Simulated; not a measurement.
```
Lattice dynamics of (AlN)2(GaN)2 [0001] superlattice, started as wurtzite
1.0
     3.11973    0.00000    0.00000
    -1.55987    2.70177    0.00000
     0.00000    0.00000   10.09721
Al Ga N
2 2 4
Direct
  0.33333 0.66667 0.00168
  0.66667 0.33333 0.24568
  0.33333 0.66667 0.49660
  0.66667 0.33333 0.75232
  0.33333 0.66667 0.18812
  0.66667 0.33333 0.43219
  0.33333 0.66667 0.68856
  0.66667 0.33333 0.94483
# method: DFT LDA, scalar-relativistic, plane waves, PAW
# program: unnamed code
# settings of one run: cutoff 420 eV, 9×9×2 k-mesh, fixed occupations
# cost: 4 runs, 12 min in all on 4 threads of Arm Neoverse V2, shared host (the runs of this entry)
# notes: The structure was built from a prototype and need not be the compound’s stable phase. The program’s warnings: field response mesh resolution. With the field response the log warns that the k mesh is coarse for the force constants too, so the frequencies may not be converged. The starting cell was built on a prototype and not taken from a measurement, so the phase need not exist. With the macroscopic field of the longitudinal modes the top of the zone-centre spectrum lies at 858 cm⁻¹, against 785 cm⁻¹ without it. Averaged over orientations, the strongest Raman line at 532 nm and 300 K is at 578 cm⁻¹, among the modes without the field; [rest of the remark cut]
# space group after relaxation (within 0.01 Å): P3m1
# volume per atom: 10.6 Å³
# gap on the k-mesh: 2.97 eV
# highest optical mode at the zone centre (no LO-TO term): 785 cm⁻¹
# top of the zone-centre spectrum with the field: 858 cm⁻¹
# lowest optical zone-centre mode: 119 cm⁻¹
# mean high-frequency dielectric constant: 5.03
# mean static dielectric constant: 9.24
# largest Born charge (third of the trace): 2.70 e
# imaginary modes at Γ (the only wavevector solved): none
```

[Logs are printed without paths, hosts, clocks, repeated set-up lines and the standing remarks that a program may print on its own settings, such as how far it seeks lower states.]

[Hosts, paths, dates, database ids (printed as entryN), source tags and the programs' standing remarks are cut or masked in the printed files.]
